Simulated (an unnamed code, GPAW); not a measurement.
# benzene-1,3-dithiol between two Ag chains: relaxation, then transmission at several levels, part 2 of 3

Aim: the conductance of benzene-1,3-dithiol between two Ag chains after relaxation, and whether geometry, basis or functional moves it most.

GPAW 26.7.0 and the unnamed code; unnamed-code plane waves; relaxation of the junction with the lead ends held; PAW set soft_1 (the session's first sound run).

So far. Step 2 (Relaxing the atoms): The relaxation lowered the energy of the cell by 2.17 eV.

**3. Plane-wave reference (PBE)**

A plane-wave run comes first: its basis does not favour the atoms, so it serves as the reference for the orbital bases.

This step: unnamed-code plane waves; Landauer transmission by layers, zero bias; PAW set soft_1 (unnamed code).

Contents of input.yaml:

```yaml
crystal:
  lattice:
    - [18.4148251226, 0.0, 0.0]
    - [0.0, 9.5729805387, 0.0]
    - [0.0, 0.0, 39.9494240986]
  atoms:
    - { symbol: Ag, position: [0.5, 0.5, 0.0332920944] }
    - { symbol: Ag, position: [0.5, 0.5, 0.0998762833] }
    - { symbol: Ag, position: [0.5, 0.5, 0.1664604722] }
    - { symbol: Ag, position: [0.5, 0.5, 0.2330446611] }
    - { symbol: Ag, position: [0.5, 0.5, 0.29962885] }
    - { symbol: Ag, position: [0.5591952374, 0.6190266898, 0.352969688] }
    - { symbol: Ag, position: [0.4942954978, 0.5315758983, 0.409040635] }
    - { symbol: S, position: [0.4365423548, 0.552607425, 0.4619539163] }
    - { symbol: H, position: [0.5854088565, 0.434208285, 0.4697112868] }
    - { symbol: C, position: [0.4964314557, 0.5335629321, 0.4958614831] }
    - { symbol: C, position: [0.5657978173, 0.4717453453, 0.4938364] }
    - { symbol: H, position: [0.4189430536, 0.6306866244, 0.5293179302] }
    - { symbol: C, position: [0.4721166003, 0.5813118866, 0.5274296521] }
    - { symbol: C, position: [0.6087549305, 0.4586385001, 0.5223723186] }
    - { symbol: H, position: [0.6623260964, 0.4107174858, 0.52036551] }
    - { symbol: C, position: [0.584641633, 0.5061966023, 0.553493334] }
    - { symbol: C, position: [0.5157412863, 0.5682346639, 0.5560412903] }
    - { symbol: H, position: [0.6190401984, 0.4967187567, 0.5755898043] }
    - { symbol: S, position: [0.482671272, 0.6445638339, 0.5938710255] }
    - { symbol: Ag, position: [0.4347457628, 0.4785015202, 0.6376036879] }
    - { symbol: Ag, position: [0.5611601996, 0.6189316162, 0.6443273731] }
    - { symbol: Ag, position: [0.5, 0.5, 0.70037115] }
    - { symbol: Ag, position: [0.5, 0.5, 0.7669553389] }
    - { symbol: Ag, position: [0.5, 0.5, 0.8335395278] }
    - { symbol: Ag, position: [0.5, 0.5, 0.9001237167] }
    - { symbol: Ag, position: [0.5, 0.5, 0.9667079056] }
kpoints:
  mp_grid: { grid: [1, 1, 2] }
hamiltonian:
  xc: pbe
  pseudopotentials: { kind: paw, paw: { folder: soft_1 } }
scf:
  occupations: { method: fermi_dirac, width: 0.1 }
output:
  transmission:
    leads: [[0, 1]]
    e_range: [-2, 2]
    de: 0.025
    kmesh: [1, 1]
    reduced_basis: true
  write_potential: true
  write_density: true
  volumetric_format: npy
  elf: true
```

On the command line:

```sh
$ dft run input.yaml --threads 4 --pin off --max-ram 8192MiB --backend cpu --events-out ev --progress --plain --runs-dir out
```

Numbers of over 12 decimals in the logs are rounded to 6 here.

The program printed:

```text
Engine: dft, aarch64-unknown-linux-gnu
Pseudopotentials: kind: paw
Pseudopotential: Ag, paw, valence charge 19, recommended cutoff 420 eV (normal), soft_1/Ag.paw
Pseudopotential: S, paw, valence charge 6, recommended cutoff 420 eV (normal), soft_1/S.paw
Pseudopotential: H, paw, valence charge 1, recommended cutoff 420 eV (normal), soft_1/H.paw
Pseudopotential: C, paw, valence charge 4, recommended cutoff 420 eV (normal), soft_1/C.paw
Functional definition: PBE
  parameter kappa = 0.804
  parameter beta = 0.066725
  exchange = pbe_x(kappa = kappa, mu = beta*pi^2/3)
  correlation = pbe_c(beta = beta)
Error: memory limit exceeded: the `transmission` phase of `transmission` needs 10.15 GiB against the run's memory maximum of 8.00 GiB; largest carriers: transmission 8.32 GiB, source scf state 0.77 GiB, source scf tables 0.70 GiB, unmodelled-tail allowance 0.36 GiB; the layers of output.transmission grow with the square of the cell's cross-section: a lower cutoff or a narrower output.transmission.e_range takes less, and so, most of all in a narrow cell, does a wider de; where no e_range is typed, a fill by count is planned with a gap of 40 thermal energies
with nothing else changed it takes a maximum of at least 10.16 GiB, with nothing to spare, and 11.17 GiB leaves up to a tenth: --max-ram 11.17GiB where that set the maximum, else more of the term that did, and with no share typed, where 11.17 GiB is over 0.88 of the host's memory or its container's limit, a share of 0.88 or more that holds the maximum too (--max-ram-frac F), where one does; The budget is ten eleventh [...]
`transmission` follows the SCF: where the deck gives it k-points, a mesh or a band count of its own, those are what to reduce (not on a resume, whose deck is fixed)
```

The job ended after 2.1 s (4 threads of Arm Neoverse V1, shared host; peak memory 0.48 GiB).

The input was rejected at the start.

The program's message: “Error: memory limit exceeded: the `transmission` phase of `transmission` needs 10.15 GiB against the run's memory maximum of 8.00 GiB; largest carriers: transmission 8.32 GiB, source scf state 0.77 Gi …”

**4. Double-zeta polarised basis**

Localised orbitals split the wire into layers that couple to their neighbours alone, which is what the Green's function method needs; double zeta with polarisation is the usual level for numbers.

This step: GPAW LCAO, PAW setups; Landauer transmission from Green's functions with principal layers (ASE), zero bias (GPAW 26.7.0).

Contents of run.py:

```python
import json
import numpy as np
from ase import Atoms
from ase.transport.calculators import TransportCalculator
from gpaw import GPAW, FermiDirac
from gpaw.lcao.tools import get_lcao_hamiltonian
from scipy.linalg import eigh

# The junction with lead layers at both ends, along the third cell vector
device = Atoms(
    ['Ag', 'Ag', 'Ag', 'Ag', 'Ag', 'Ag', 'Ag', 'S', 'H', 'C', 'C', 'H', 'C', 'C', 'H', 'C', 'C', 'H', 'S', 'Ag', 'Ag', 'Ag', 'Ag', 'Ag', 'Ag', 'Ag'],
    positions=[
        [9.20741, 4.78649, 1.33000],
        [9.20741, 4.78649, 3.99000],
        [9.20741, 4.78649, 6.65000],
        [9.20741, 4.78649, 9.31000],
        [9.20741, 4.78649, 11.97000],
        [10.29748, 5.92593, 14.10094],
        [9.10237, 5.08877, 16.34094],
        [8.03885, 5.29010, 18.45479],
        [10.78020, 4.15667, 18.76470],
        [9.14170, 5.10779, 19.80938],
        [10.41907, 4.51601, 19.72848],
        [7.71476, 6.03755, 21.14595],
        [8.69394, 5.56489, 21.07051],
        [11.21012, 4.39054, 20.86847],
        [12.19662, 3.93179, 20.78830],
        [10.76607, 4.84581, 22.11174],
        [9.49729, 5.43970, 22.21353],
        [11.39952, 4.75508, 22.99448],
        [8.88831, 6.17040, 23.72481],
        [8.00577, 4.58069, 25.47190],
        [10.33367, 5.92502, 25.74051],
        [9.20741, 4.78649, 27.97942],
        [9.20741, 4.78649, 30.63942],
        [9.20741, 4.78649, 33.29942],
        [9.20741, 4.78649, 35.95942],
        [9.20741, 4.78649, 38.61942]],
    cell=[[18.41483, 0.0, 0.0], [0.0, 9.57298, 0.0], [0.0, 0.0, 39.94942]],
    pbc=True)

# One principal layer of the lead: the first 4 atoms of the device
lead = Atoms(
    ['Ag', 'Ag', 'Ag', 'Ag'],
    positions=[
        [9.20741, 4.78649, 1.33000],
        [9.20741, 4.78649, 3.99000],
        [9.20741, 4.78649, 6.65000],
        [9.20741, 4.78649, 9.31000]],
    cell=[[18.41483, 0.0, 0.0], [0.0, 9.57298, 0.0], [0.0, 0.0, 10.64]],
    pbc=True)

settings = dict(mode='lcao', basis='dzp', xc='PBE', h=0.2,
                occupations=FermiDirac(0.1), maxiter=250,
                mixer=dict(beta=0.1, nmaxold=8, weight=100.0),
                convergence=dict(density=0.0001))
energies = np.arange(-2, 2 + 1e-9, 0.025)
eta = 0.0001
n1, n2 = 1, 1
# k and -k transmit alike, so half of the mesh across the current serves
mesh = [(i, j) for i in range(n1) for j in range(n2) if (i, j) <= (-i % n1, -j % n2)]
weights = np.array([1 if (i, j) == (-i % n1, -j % n2) else 2 for i, j in mesh]) / (n1 * n2)

# [... helper functions left out ...]
fermi_lead = ground_state(lead, (1, 1, 11), 'lead.txt')
fermi_device = ground_state(device, (1, 1, 2), 'device.txt')
# [... loop over the mesh left out, but for ...]
        # Shift the lead onto the potential of the device's first layer
        shift = ((H[:, 0, 0] - H0[:, 0, 0]) / S0[0, 0]).real.mean()
# [...]
kT = 8.617333e-5 * 300
bias = [0.1, 0.2, 0.5, 1.0, 1.5, 2.0]
# [... integrals and printing left out ...]
```

On the command line:

```sh
$ OMP_NUM_THREADS=1 OPENBLAS_NUM_THREADS=1 python run.py
```

The program printed:

```text
basis functions: device 502, principal layer 108
Fermi level: lead -4.3087 eV, device -4.0279 eV; lead shifted by -0.0260 eV
largest coupling past the next layer 3.56e-05 eV, largest misfit of the first layer 0.128 eV
  E-E_F (eV)   T (one spin)  channels
    -2.000    9.4815e-04    3.0000
    -1.975    1.2611e-04    3.0000
    -1.950    3.6317e-05    3.0000
    -1.925    2.1123e-05    3.0000
    -1.900    1.7775e-05    3.0000
    -1.875    1.6344e-05    3.0000
    -1.850    1.4799e-05    3.0000
    -1.825    1.1772e-05    3.0000
    -1.800    9.4306e-08    1.0000
    -1.775    4.9039e-08    1.0000
    -1.750    2.8105e-08    1.0000
    -1.725    1.2555e-08    1.0000
    -1.700    2.8438e-09    1.0000
    -1.675    1.2165e-11    1.0000
    -1.650    3.3834e-09    1.0000
    -1.625    3.3940e-13    0.0000
[...]
1.825    2.6546e-03    1.0000
     1.850    2.6705e-03    1.0000
     1.875    2.6915e-03    1.0000
     1.900    2.7180e-03    1.0000
     1.925    2.7510e-03    1.0000
     1.950    2.7916e-03    1.0000
     1.975    2.8410e-03    1.0000
     2.000    2.9012e-03    1.0000
conductance at 300 K: 0.0059785 G0 a cell; thermopower -21.68 uV/K
current from the zero-bias T(E) at 0.1 V: 0.045784 uA
current from the zero-bias T(E) at 0.2 V: 0.090871 uA
current from the zero-bias T(E) at 0.5 V: 0.79486 uA
current from the zero-bias T(E) at 1.0 V: 2.1724 uA
current from the zero-bias T(E) at 1.5 V: 2.793 uA
current from the zero-bias T(E) at 2.0 V: 3.4778 uA
```

This step gave:

| Quantity | Value |
| --- | --- |
| conductance | 0.005978 G₀ |
| largest coupling past the next principal layer | 3.56e-5 eV |
| largest misfit of the first principal layer | 0.1279 eV |
| shift that aligns the lead | -0.02600 eV |
| basis functions of the junction | 502 |
| basis functions of a principal layer | 108 |
| transmission at the Fermi level (one spin) | 0.006259 |
| open channels of the lead at the Fermi level (one spin) | 1 |

One spin. Transmission, zone mean against energy, zero at the Fermi level:

| energy (eV) | transmission, zone mean |
| --- | --- |
| -2.000 | 9.5e-4 |
| -1.900 | 1.8e-5 |
| -1.800 | 9.4e-8 |
| -1.700 | 2.8e-9 |
| -1.600 | 0 |
| -1.500 | 0 |
| -1.400 | 0 |
| -1.300 | 6.7e-9 |
| -1.200 | 5.5e-12 |
| -1.100 | 5.9e-5 |
| -1.050 | 0.541 |
| -1.000 | 0.0213 |
| -0.900 | 0.0186 |
| -0.800 | 0.0275 |
| -0.700 | 0.0269 |
| -0.600 | 0.0266 |
| -0.500 | 0.0298 |
| -0.400 | 0.0401 |
| -0.300 | 0.0868 |
| -0.250 | 0.243 |
| -0.200 | 0.0328 |
| -0.100 | 0.00221 |
| 0.000 | 0.00626 |
| 0.100 | 0.00729 |
| 0.200 | 0.00703 |
| 0.300 | 0.00636 |
| 0.400 | 0.00568 |
| 0.500 | 0.00509 |
| 0.600 | 0.00461 |
| 0.700 | 0.00424 |
| 0.800 | 0.00394 |
| 0.900 | 0.00371 |
| 1.000 | 0.00359 |
| 1.100 | 0.00317 |
| 1.200 | 0.00307 |
| 1.300 | 0.00294 |
| 1.400 | 0.00283 |
| 1.500 | 0.00273 |
| 1.600 | 0.00267 |
| 1.700 | 0.00263 |
| 1.800 | 0.00264 |
| 1.900 | 0.00272 |
| 2.000 | 0.00290 |

Crossings of the lead's bands, unfolded to its shortest repeat. The open channels, zone mean by energy, zero at the Fermi level:

energy (eV), open channels, zone mean and a bar:
```
   -2.000       3.00 ##############################
   -1.900       3.00 ##############################
   -1.800       1.00 ##########
   -1.700       1.00 ##########
   -1.600       0.00 
   -1.500       0.00 
   -1.400       0.00 
   -1.300       0.00 
   -1.200       0.00 
   -1.100       0.00 
   -1.000       1.00 ##########
   -0.900       1.00 ##########
   -0.800       1.00 ##########
   -0.700       1.00 ##########
   -0.600       1.00 ##########
   -0.500       1.00 ##########
   -0.400       1.00 ##########
   -0.300       1.00 ##########
   -0.200       1.00 ##########
   -0.100       1.00 ##########
    0.000       1.00 ##########
    0.100       1.00 ##########
    0.200       1.00 ##########
    0.300       1.00 ##########
    0.400       1.00 ##########
    0.500       1.00 ##########
    0.600       1.00 ##########
    0.700       1.00 ##########
    0.800       1.00 ##########
    0.900       1.00 ##########
    1.000       1.00 ##########
    1.100       1.00 ##########
    1.200       1.00 ##########
    1.300       1.00 ##########
    1.400       1.00 ##########
    1.500       1.00 ##########
    1.600       1.00 ##########
    1.700       1.00 ##########
    1.800       1.00 ##########
    1.900       1.00 ##########
    2.000       1.00 ##########
```

Not self-consistent under bias; the bias window is split evenly. The current through one cell, from the zero-bias transmission by bias:

```csv
bias (V),"current through one cell, from the zero-bias transmission (μA)"
0.100,0.0458
0.200,0.0909
0.500,0.795
1.000,2.17
1.500,2.79
2.000,3.48
```

The transmission of the three most open eigenchannels by energy, zero at the Fermi level:

```csv
energy (eV),channel 1,channel 2,channel 3
-2.000,9.3e-4,1.2e-5,1.3e-6
-1.900,1.4e-5,3.3e-6,5.6e-8
-1.800,9.3e-8,1.1e-9,0
-1.700,2.8e-9,0,0
-1.600,0,0,0
-1.500,0,0,0
-1.400,0,0,0
-1.300,6.7e-9,0,0
-1.200,2.7e-12,2.7e-12,0
-1.100,5.9e-5,3.0e-9,0
-1.000,0.0213,0,0
-0.900,0.0186,0,0
-0.800,0.0275,0,0
-0.700,0.0269,0,0
-0.600,0.0266,0,0
-0.500,0.0298,0,0
-0.400,0.0401,0,0
-0.300,0.0868,0,0
-0.200,0.0328,0,0
-0.100,0.00221,0,0
0.000,0.00626,0,0
0.100,0.00729,0,0
0.200,0.00703,0,0
0.300,0.00636,0,0
0.400,0.00568,0,0
0.500,0.00509,0,0
0.600,0.00461,0,0
0.700,0.00424,0,0
0.800,0.00394,0,0
0.900,0.00371,0,0
1.000,0.00359,0,0
1.100,0.00317,0,0
1.200,0.00307,0,0
1.300,0.00294,0,0
1.400,0.00283,0,0
1.500,0.00273,0,0
1.600,0.00267,0,0
1.700,0.00263,0,0
1.800,0.00264,0,0
1.900,0.00272,0,0
2.000,0.00290,1.4e-12,0
```

One computed point stands apart from its neighbours (T = 1.8e-5 at -0.15 eV, between 0.00373 and 7.5e-4), which enters the thermal average. Couplings past the next layer reach 3.6e-5 eV, small enough to drop; the matrix elements of the cell's first layer differ from the bulk lead's by up to 0.13 eV. That layer keeps its own values in the calculation, and only beyond it is the lead taken as perfect. The Fermi levels of lead and junction count from different zeros of potential, one for each periodic cell; with both set to zero, the small remaining shift is what aligns them. By hand: G = 0.005978 × 77.48 μS = 0.463 μS, a resistance of 2159 kΩ; at 0.1 V a linear junction would pass 0.0463 μA, and the integral over the bias window gives 0.0458 μA.

**5. GPAW, szp: basis = "szp(dzp)"**

One radial function a shell plus polarisation makes the matrices smaller; the question is what that costs.

Edit run.py of step 4 so:

```diff
@@ -52,3 +52,3 @@
 
-settings = dict(mode='lcao', basis='dzp', xc='PBE', h=0.2,
+settings = dict(mode='lcao', basis='szp(dzp)', xc='PBE', h=0.2,
                 occupations=FermiDirac(0.1), maxiter=250,
```

The program printed:

```text
basis functions: device 298, principal layer 60
Fermi level: lead -4.2580 eV, device -4.1336 eV; lead shifted by -0.0210 eV
largest coupling past the next layer 3.56e-05 eV, largest misfit of the first layer 0.147 eV
  E-E_F (eV)   T (one spin)  channels
    -2.000    1.7247e-04    3.0000
    -1.975    1.0768e-04    3.0000
    -1.950    7.4936e-05    3.0000
    -1.925    5.5708e-05    3.0000
    -1.900    4.3366e-05    3.0000
    -1.875    3.4995e-05    3.0000
    -1.850    2.9086e-05    3.0000
    -1.825    2.4680e-05    3.0000
    -1.800    2.0720e-05    3.0000
    -1.775    1.3154e-05    3.0000
    -1.750    4.3751e-08    1.0000
    -1.725    2.2135e-08    1.0000
    -1.700    7.2468e-09    1.0000
    -1.675    2.1810e-10    1.0000
    -1.650    4.4847e-09    1.0000
    -1.625    2.0285e-08    1.0000
[...]
1.825    3.5529e-03    1.0000
     1.850    3.5924e-03    1.0000
     1.875    3.6384e-03    1.0000
     1.900    3.6917e-03    1.0000
     1.925    3.7533e-03    1.0000
     1.950    3.8244e-03    1.0000
     1.975    3.9065e-03    1.0000
     2.000    4.0015e-03    1.0000
conductance at 300 K: 0.011475 G0 a cell; thermopower 3.137 uV/K
current from the zero-bias T(E) at 0.1 V: 0.088491 uA
current from the zero-bias T(E) at 0.2 V: 0.1744 uA
current from the zero-bias T(E) at 0.5 V: 0.39085 uA
current from the zero-bias T(E) at 1.0 V: 0.99933 uA
current from the zero-bias T(E) at 1.5 V: 1.5162 uA
current from the zero-bias T(E) at 2.0 V: 2.3188 uA
```

This step gave:

```
conductance                                 : 0.01148 G₀
thermopower                                 : 3.137 μV/K
largest misfit of the first principal layer : 0.1472 eV
shift that aligns the lead                  : -0.02102 eV
basis functions of the junction             : 298
basis functions of a principal layer        : 60
transmission at the Fermi level (one spin)  : 0.01162
```

One spin. Table of transmission, zone mean by energy, zero at the Fermi level:

| energy (eV) | transmission, zone mean |
| --- | --- |
| -2.000 | 1.7e-4 |
| -1.800 | 2.1e-5 |
| -1.600 | 2.4e-9 |
| -1.400 | 0 |
| -1.200 | 8.1e-11 |
| -1.075 | 0.00867 |
| -1.000 | 0.00834 |
| -0.950 | 0.0670 |
| -0.800 | 0.0302 |
| -0.600 | 0.0195 |
| -0.400 | 0.0257 |
| -0.325 | 0.0607 |
| -0.200 | 0.00811 |
| -0.050 | 0.0118 |
| 0.000 | 0.0116 |
| 0.200 | 0.00907 |
| 0.400 | 0.00671 |
| 0.600 | 0.00535 |
| 0.800 | 0.00466 |
| 1.000 | 0.00447 |
| 1.200 | 0.00325 |
| 1.400 | 0.00342 |
| 1.600 | 0.00340 |
| 1.800 | 0.00352 |
| 2.000 | 0.00400 |

Crossings of the lead's bands, unfolded to its shortest repeat. Open channels, zone mean against energy, zero at the Fermi level:

```csv
energy (eV),"open channels, zone mean"
-2.000,3
-1.900,3
-1.800,3
-1.700,1
-1.600,1
-1.500,0
-1.400,0
-1.300,0
-1.200,0
-1.100,0
-1.000,1
-0.900,1
-0.800,1
-0.700,1
-0.600,1
-0.500,1
-0.400,1
-0.300,1
-0.200,1
-0.100,1
0.000,1
0.100,1
0.200,1
0.300,1
0.400,1
0.500,1
0.600,1
0.700,1
0.800,1
0.900,1
1.000,1
1.100,1
1.200,1
1.300,1
1.400,1
1.500,1
1.600,1
1.700,1
1.800,1
1.900,1
2.000,1
```

Not self-consistent under bias; the bias window is split evenly. The current through one cell, from the zero-bias transmission by bias:

```
bias (V)  current through one cell, from the zero-bias transmission (μA)
   0.100                                                          0.0885
   0.200                                                           0.174
   0.500                                                           0.391
   1.000                                                           0.999
   1.500                                                            1.52
   2.000                                                            2.32
```

The transmission of the three most open eigenchannels by energy, zero at the Fermi level:

```csv
energy (eV),channel 1,channel 2,channel 3
-2.000,1.3e-4,4.5e-5,5.6e-9
-1.800,1.6e-5,4.8e-6,7.4e-10
-1.600,2.4e-9,0,0
-1.400,0,0,0
-1.200,8.1e-11,0,0
-1.000,0.00834,0,0
-0.800,0.0302,0,0
-0.600,0.0195,0,0
-0.400,0.0257,0,0
-0.200,0.00811,0,0
0.000,0.0116,0,0
0.200,0.00907,0,0
0.400,0.00671,0,0
0.600,0.00535,0,0
0.800,0.00466,0,0
1.000,0.00447,0,0
1.200,0.00325,0,0
1.400,0.00342,0,0
1.600,0.00340,0,0
1.800,0.00352,0,0
2.000,0.00400,0,0
```

The conductance, 0.0115 G₀, lies 92 % above that of the dzp run.

**6. GPAW, sz: basis = "sz(dzp)"**

The minimal basis is the cheapest rung: no second zeta and no polarisation.

Edit run.py of step 5 so:

```diff
@@ -52,3 +52,3 @@
 
-settings = dict(mode='lcao', basis='szp(dzp)', xc='PBE', h=0.2,
+settings = dict(mode='lcao', basis='sz(dzp)', xc='PBE', h=0.2,
                 occupations=FermiDirac(0.1), maxiter=250,
```

The program printed:

```text
basis functions: device 204, principal layer 48
Fermi level: lead -4.2687 eV, device -4.2088 eV; lead shifted by -0.0195 eV
largest coupling past the next layer 3.59e-05 eV, largest misfit of the first layer 0.061 eV
  E-E_F (eV)   T (one spin)  channels
    -2.000    6.6395e-04    3.0000
    -1.975    4.0736e-04    3.0000
    -1.950    2.8881e-04    3.0000
[...]
1.975    4.2592e-03    1.0000
     2.000    4.3605e-03    1.0000
conductance at 300 K: 0.01472 G0 a cell; thermopower 8.658 uV/K
current from the zero-bias T(E) at 0.1 V: 0.11385 uA
current from the zero-bias T(E) at 0.2 V: 0.22649 uA
current from the zero-bias T(E) at 0.5 V: 0.53887 uA
current from the zero-bias T(E) at 1.0 V: 0.987 uA
current from the zero-bias T(E) at 1.5 V: 1.5813 uA
current from the zero-bias T(E) at 2.0 V: 2.7084 uA
```

This step gave:

```yaml
conductance: 0.01472 G₀
thermopower: 8.658 μV/K
largest_coupling_past_the_next_principal_layer: 3.59e-5 eV
largest_misfit_of_the_first_principal_layer: 0.06092 eV
shift_that_aligns_the_lead: -0.01951 eV
basis_functions_of_the_junction: 204
basis_functions_of_a_principal_layer: 48
transmission_at_the_fermi_level_one_spin: 0.01479
```

The conductance, 0.0147 G₀, lies 146 % above that of the dzp run.

(Part 2 of 3 ends here.)

[Logs are printed without paths, hosts, clocks, repeated set-up lines and the standing remarks that a program may print on its own settings, such as how far it seeks lower states.]

[Hosts, paths, dates, database ids (printed as entryN), source tags and the programs' standing remarks are cut or masked in the printed files.]
